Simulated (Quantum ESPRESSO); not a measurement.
# Energy and gap at +3 % biaxial strain: 1T-CaF2, 1 layer

**Set-up.** Quantum ESPRESSO 7.5 driven by ASE, PBE, GBRV ultrasoft, ESM (bc1); atomic heights clamped; cell area 11.267 Å² at zero strain.

```
strain (%)  energy (meV a cell)  gap on the mesh (eV)
        −3                63.02                 7.391
      −1.5                15.80                 7.236
         0                 0.00                 7.082
      +1.5                12.02                 6.930
```

One more run was made and is withheld. What are energy and gap at +3 %, and how stiff is the sheet?

**Worked estimate.** About zero, E'' = (15.80 + 12.02 − 2 × 0.00)/1.5² = 12.36 meV per %² and E' = (12.02 − 15.80)/3 = −1.26 meV per %. With E = A K ε², where K = (C11 + C22)/2 + C12 (C11 + C12 for a hexagonal sheet), K = 12.36 × 10/(2 × 11.267) × 16.02 = 88 N/m. The parabola gives E(+3 %) = 0.00 + 3 × (−1.26) + 4.5 × 12.36 = 51.9 meV. Continuing the last slope, the gap is 2 × 6.930 − 7.082 = 6.778 eV.

What the calculation gave: E = 48.6 meV and the gap 6.779 eV. The parabola misses by +3.3 meV, too high, since bonds soften under tension. The gap's line misses by −0.001 eV.

Caveats: Clamped heights stiffen sheets with several planes. Semilocal gap, no spin-orbit coupling.

The run (Quantum ESPRESSO, whole script of 5 runs, PBE, CaF2, k-mesh 12×12×1, cutoff 40 Ry) took 3.7 min on 2 MPI ranks of Intel Xeon Platinum 8375C at 2.90GHz (Ice Lake), shared host.

[Logs are printed without paths, hosts, clocks, repeated set-up lines and the standing remarks that a program may print on its own settings, such as how far it seeks lower states.]
